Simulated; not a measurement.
# Na(110) film, 1 layer, flat: channels in plane against thickness

Wanted: in-plane conductance by layer count, from Na(110) film, 1 layer, flat.

Calculated with an electronic-structure code; plane-wave DFT, PBE, PAW files; ballistic transport by layer matching (Landauer), zero bias.

This is a report of a sequence of runs, with most program output left out.

**1. Set-up**

The cell holds 2 atoms: 2 Na. Its edges and angles: a = 11.000 Å, b = 4.291 Å, c = 6.068 Å, α = 90.0°, β = 90.0°, γ = 90.0°. It derives from Na. Vacuum lies along a. The structure's axis is c.

Coordinates:

```cif
data_structure
_symmetry_space_group_name_H-M 'P 1'
_symmetry_Int_Tables_number 1
_cell_length_a 11.0000
_cell_length_b 4.2906
_cell_length_c 6.0678
_cell_angle_alpha 90.000
_cell_angle_beta 90.000
_cell_angle_gamma 90.000
_cell_volume 286.38
loop_
_atom_site_label
_atom_site_type_symbol
_atom_site_fract_x
_atom_site_fract_y
_atom_site_fract_z
_atom_site_occupancy
Na1 Na 0.40909 0.00000 0.00000 1
Na2 Na 0.40909 0.50000 0.50000 1
```

**2. With 1 layer**

Vacuum lies along the first vector, which takes one k-point, and the current runs in the film's plane. One period is a perfect wire, so its channels are the result. Energies from -0.27 to 0.27 eV in steps of 0.036 eV cover the slope of the Fermi function at 300 K, so the program can form a conductance.

input.yaml reads:

```yaml
crystal:
  lattice:
    - [11.0, 0.0, 0.0]
    - [0.0, 4.2906, 0.0]
    - [0.0, 0.0, 6.0678247107]
  atoms:
    - { symbol: Na, position: [0.4090909091, 0.0, 0.0] }
    - { symbol: Na, position: [0.4090909091, 0.5, 0.5] }
kpoints:
  mp_grid: { grid: [1, 10, 7] }
hamiltonian:
  xc: pbe
scf:
  occupations: { method: fermi_dirac, width: 0.1 }
output:
  transmission:
    leads: [[0, 0]]
    kmesh: [1, 28]
    e_range: [-0.27, 0.27]
    de: 0.036
```

Launch:

```bash
> dft run input.yaml --threads 4 --pin off --max-ram 8192MiB --backend cpu --events-out ev --progress --plain --runs-dir out
```

The job ended after 77 s (4 threads of AMD EPYC 9R45, shared host; peak memory 1.8 GiB; 4.9 min of CPU time).

Numbers from this step:

| Property | Result |
| --- | --- |
| free energy | -2972.2275 eV |
| energy at zero smearing | -2972.2127 eV |
| Fermi energy | -1.559 eV |
| cell area | 47.20 Å² |
| estimated errors of the lead's conductance | 0, 12.3, 0.3 % (band edges, k-mesh, distance from neutral) |
| lead conductance per cell | 0.9630 G₀ |

Per spin. The open channels, zone mean, lead by energy, zero at the Fermi level:

```csv
energy (eV),"open channels, zone mean, lead"
-0.270,0.893
-0.234,0.893
-0.198,0.893
-0.162,0.893
-0.126,0.893
-0.090,0.964
-0.054,0.964
-0.018,0.964
0.018,0.964
0.054,0.964
0.090,0.964
0.126,0.964
0.162,0.964
0.198,1.04
0.234,1.04
0.270,1.04
```

The program's largest error estimate for it is 12 %, from the k-mesh.

**3. With 2 layers, thickness 6.068 A**

The film grows to 2 layers.

System of this step: Na(110) film, 2 layers, flat. The cell holds 4 atoms: 4 Na. Its edges and angles: a = 14.034 Å, b = 4.291 Å, c = 6.068 Å, α = 90.0°, β = 90.0°, γ = 90.0°. It derives from Na. Vacuum lies along a. The structure's axis is c.

input.yaml, the sections that differ from step 2:

```yaml
crystal:
  lattice:
    - [14.0339123554, 0.0, 0.0]
    - [0.0, 4.2906, 0.0]
    - [0.0, 0.0, 6.0678247107]
  atoms:
    - { symbol: Na, position: [0.3206518529, 0.0, 0.0] }
    - { symbol: Na, position: [0.3206518529, 0.5, 0.5] }
    - { symbol: Na, position: [0.5368362125, 0.5, 0.0] }
    - { symbol: Na, position: [0.5368362125, 0.0, 0.5] }
# kpoints, hamiltonian, scf, output: as in step 2
```

Wall time 2.6 min (4 threads); peak memory 2.8 GiB; 10 min of CPU time.

This step gave:

```
free energy                                : -5945.0266 eV
energy at zero smearing                    : -5944.9945 eV
Fermi energy                               : -0.9007 eV
cell area                                  : 60.21 Å²
estimated errors of the lead's conductance : 0, 8.3, 0.1 % (band edges, k-mesh, distance from neutral)
lead conductance per cell                  : 1.847 G₀
```

Per spin. Open channels, zone mean, lead against energy, zero at the Fermi level:

| energy (eV) | open channels, zone mean, lead |
| --- | --- |
| -0.270 | 1.71 |
| -0.234 | 1.71 |
| -0.198 | 1.79 |
| -0.162 | 1.79 |
| -0.126 | 1.79 |
| -0.090 | 1.79 |
| -0.054 | 1.79 |
| -0.018 | 1.86 |
| 0.018 | 1.86 |
| 0.054 | 1.93 |
| 0.090 | 1.93 |
| 0.126 | 1.93 |
| 0.162 | 1.93 |
| 0.198 | 2 |
| 0.234 | 2 |
| 0.270 | 2 |

The lead conductance per cell is 1.85 G₀, 1.9 times the 0.963 G₀ of the last finished run.

**4. With 3 layers, thickness 9.102 A**

The film grows to 3 layers.

System of this step: Na(110) film, 3 layers, flat. The cell holds 6 atoms: 6 Na. Its edges and angles: a = 17.068 Å, b = 4.291 Å, c = 6.068 Å, α = 90.0°, β = 90.0°, γ = 90.0°. It derives from Na. Vacuum lies along a. The structure's axis is c.

input.yaml, the sections that differ from step 3:

```yaml
crystal:
  lattice:
    - [17.0678247107, 0.0, 0.0]
    - [0.0, 4.2906, 0.0]
    - [0.0, 0.0, 6.0678247107]
  atoms:
    - { symbol: Na, position: [0.263653985, 0.0, 0.0] }
    - { symbol: Na, position: [0.263653985, 0.5, 0.5] }
    - { symbol: Na, position: [0.4414102256, 0.5, 0.0] }
    - { symbol: Na, position: [0.4414102256, 0.0, 0.5] }
    - { symbol: Na, position: [0.6191664661, 0.0, 0.0] }
    - { symbol: Na, position: [0.6191664661, 0.5, 0.5] }
# kpoints, hamiltonian, scf, output: as in step 3
```

Elapsed: 4.9 min, on 4 threads; peak memory 4.1 GiB; 19 min of CPU time.

Numbers from this step:

```yaml
free_energy: -8917.8491 eV
energy_at_zero_smearing: -8917.7898 eV
fermi_energy: -0.4589 eV
cell_area: 73.23 Å²
estimated_errors_of_the_lead_s_conductance: 0, 5.5, 0.9 % (band edges, k-mesh, distance from neutral)
lead_conductance_per_cell: 2.743 G₀
```

Per spin. Table of open channels, zone mean, lead by energy, zero at the Fermi level:

```
energy (eV)  open channels, zone mean, lead
     -0.270                            2.46
     -0.234                            2.54
     -0.198                            2.61
     -0.162                            2.61
     -0.126                            2.68
     -0.090                            2.68
     -0.054                            2.68
     -0.018                            2.68
      0.018                            2.82
      0.054                            2.82
      0.090                            2.82
      0.126                            2.82
      0.162                            2.82
      0.198                            2.82
      0.234                            2.96
      0.270                            2.96
```

The lead conductance per cell is 2.74 G₀, 49 % over the 1.85 G₀ of the last finished run.

**5. With 4 layers, thickness 12.136 A**

The film grows to 4 layers.

System of this step: Na(110) film, 4 layers, flat. The cell holds 8 atoms: 8 Na. Cell: a = 20.102 Å, b = 4.291 Å, c = 6.068 Å, α = 90.0°, β = 90.0°, γ = 90.0°. It derives from Na. Vacuum lies along a. The structure's axis is c.

input.yaml, the sections that differ from step 4:

```yaml
crystal:
  lattice:
    - [20.1017370661, 0.0, 0.0]
    - [0.0, 4.2906, 0.0]
    - [0.0, 0.0, 6.0678247107]
  atoms:
    - { symbol: Na, position: [0.2238612507, 0.0, 0.0] }
    - { symbol: Na, position: [0.2238612507, 0.5, 0.5] }
    - { symbol: Na, position: [0.3747891205, 0.5, 0.0] }
    - { symbol: Na, position: [0.3747891205, 0.0, 0.5] }
    - { symbol: Na, position: [0.5257169903, 0.0, 0.0] }
    - { symbol: Na, position: [0.5257169903, 0.5, 0.5] }
    - { symbol: Na, position: [0.6766448602, 0.5, 0.0] }
    - { symbol: Na, position: [0.6766448602, 0.0, 0.5] }
# kpoints, hamiltonian, scf, output: as in step 4
```

The job ended after 7.8 min (4 threads; peak memory 5.6 GiB; 30 min of CPU time).

This step gave:

```yaml
free_energy: -11890.6892 eV
energy_at_zero_smearing: -11890.6156 eV
fermi_energy: -0.1611 eV
cell_area: 86.25 Å²
estimated_errors_of_the_lead_s_conductance: 0, 3.1, 0.4 % (band edges, k-mesh, distance from neutral)
lead_conductance_per_cell: 3.599 G₀
```

Per spin. Open channels, zone mean, lead against energy, zero at the Fermi level:

```
energy (eV)  open channels, zone mean, lead
     -0.270                            3.29
     -0.234                            3.29
     -0.198                            3.36
     -0.162                            3.36
     -0.126                            3.36
     -0.090                            3.43
     -0.054                             3.5
     -0.018                            3.57
      0.018                            3.64
      0.054                            3.71
      0.090                            3.71
      0.126                            3.71
      0.162                            3.79
      0.198                            3.79
      0.234                            3.93
      0.270                            3.93
```

The lead conductance per cell is 3.60 G₀, 31 % over the 2.74 G₀ of the last finished run.

**6. With 5 layers, thickness 15.17 A**

The film grows to 5 layers.

System of this step: Na(110) film, 5 layers, flat. The cell holds 10 atoms: 10 Na. Its edges and angles: a = 23.136 Å, b = 4.291 Å, c = 6.068 Å, α = 90.0°, β = 90.0°, γ = 90.0°. It derives from Na. Vacuum lies along a. The structure's axis is c.

input.yaml, the sections that differ from step 5:

```yaml
crystal:
  lattice:
    - [23.1356494214, 0.0, 0.0]
    - [0.0, 4.2906, 0.0]
    - [0.0, 0.0, 6.0678247107]
  atoms:
    - { symbol: Na, position: [0.194505022, 0.0, 0.0] }
    - { symbol: Na, position: [0.194505022, 0.5, 0.5] }
    - { symbol: Na, position: [0.3256408419, 0.5, 0.0] }
    - { symbol: Na, position: [0.3256408419, 0.0, 0.5] }
    - { symbol: Na, position: [0.4567766618, 0.0, 0.0] }
    - { symbol: Na, position: [0.4567766618, 0.5, 0.5] }
    - { symbol: Na, position: [0.5879124817, 0.5, 0.0] }
    - { symbol: Na, position: [0.5879124817, 0.0, 0.5] }
    - { symbol: Na, position: [0.7190483015, 0.0, 0.0] }
    - { symbol: Na, position: [0.7190483015, 0.5, 0.5] }
# kpoints, hamiltonian, scf, output: as in step 5
```

Elapsed: 17 min, on 4 threads; peak memory 4.8 GiB.

This step gave:

```
free energy                                : -14863.5304 eV
energy at zero smearing                    : -14863.4375 eV
Fermi energy                               : 0.07965 eV
cell area                                  : 99.27 Å²
estimated errors of the lead's conductance : 0, 2.5, 0.5 % (band edges, k-mesh, distance from neutral)
lead conductance per cell                  : 4.483 G₀
```

Per spin. Table of open channels, zone mean, lead by energy, zero at the Fermi level:

```
energy (eV)  open channels, zone mean, lead
     -0.270                            3.93
     -0.234                            3.93
     -0.198                            4.04
     -0.162                            4.18
     -0.126                            4.18
     -0.090                            4.25
     -0.054                            4.25
     -0.018                            4.46
      0.018                            4.54
      0.054                            4.54
      0.090                            4.68
      0.126                            4.68
      0.162                            4.75
      0.198                            4.75
      0.234                            4.75
      0.270                            4.89
```

The lead conductance per cell is 4.48 G₀, 25 % over the 3.60 G₀ of the last finished run.

**7. All levels side by side**

Times are for 4 threads of AMD EPYC 9R45, shared host. The series side by side:

```
no.  layers  lead conductance per cell (G₀)     time  memory (GiB)
  1       1                          0.9630     77 s           1.8
  2       2                           1.847  2.6 min           2.8
  3       3                           2.743  4.9 min           4.1
  4       4                           3.599  7.8 min           5.6
  5       5                           4.483   17 min           4.8
```

The runs together. Table of open channels, zone mean by energy, zero at the Fermi level:

```csv
energy (eV),1,2,3,4,5
-0.270,0.893,1.71,2.46,3.29,3.93
-0.234,0.893,1.71,2.54,3.29,3.93
-0.198,0.893,1.79,2.61,3.36,4.04
-0.162,0.893,1.79,2.61,3.36,4.18
-0.126,0.893,1.79,2.68,3.36,4.18
-0.090,0.964,1.79,2.68,3.43,4.25
-0.054,0.964,1.79,2.68,3.5,4.25
-0.018,0.964,1.86,2.68,3.57,4.46
0.018,0.964,1.86,2.82,3.64,4.54
0.054,0.964,1.93,2.82,3.71,4.54
0.090,0.964,1.93,2.82,3.71,4.68
0.126,0.964,1.93,2.82,3.71,4.68
0.162,0.964,1.93,2.82,3.79,4.75
0.198,1.04,2,2.82,3.79,4.75
0.234,1.04,2,2.96,3.93,4.75
0.270,1.04,2,2.96,3.93,4.89
```

**8. What came out**

```json
{
 "conductance per cell, 1 layer": "0.963 G₀",
 "conductance per cell, 2 layers": "1.85 G₀",
 "conductance per cell, 3 layers": "2.74 G₀",
 "conductance per cell, 4 layers": "3.60 G₀",
 "conductance per cell, 5 layers": "4.48 G₀"
}
```

**Reading.** The conductance per cell width goes from 0.963 G0 at 1 to 4.48 G0 at 5 layers. Over the film's own cross-section (layers × spacing × width) the conductance runs from 0.57 to 0.53×10¹⁵ S/m²; that nominal section leaves out the charge that spills into the vacuum, which flatters the thinnest films. The gains from one thickness to the next are 0.88, 0.90, 0.86 and 0.88 G0 per added layer; their spread isn't beyond the error estimates. The film repeats perfectly along the current, so nothing scatters; its faces are clean and not relaxed. The program's error estimates for the conductances, leads' steps apart, run from 2.5 to 12 %.

[Logs are printed without paths, hosts, clocks, repeated set-up lines and the standing remarks that a program may print on its own settings, such as how far it seeks lower states.]

[Hosts, paths, dates, database ids (printed as entryN), source tags and the programs' standing remarks are cut or masked in the printed files.]
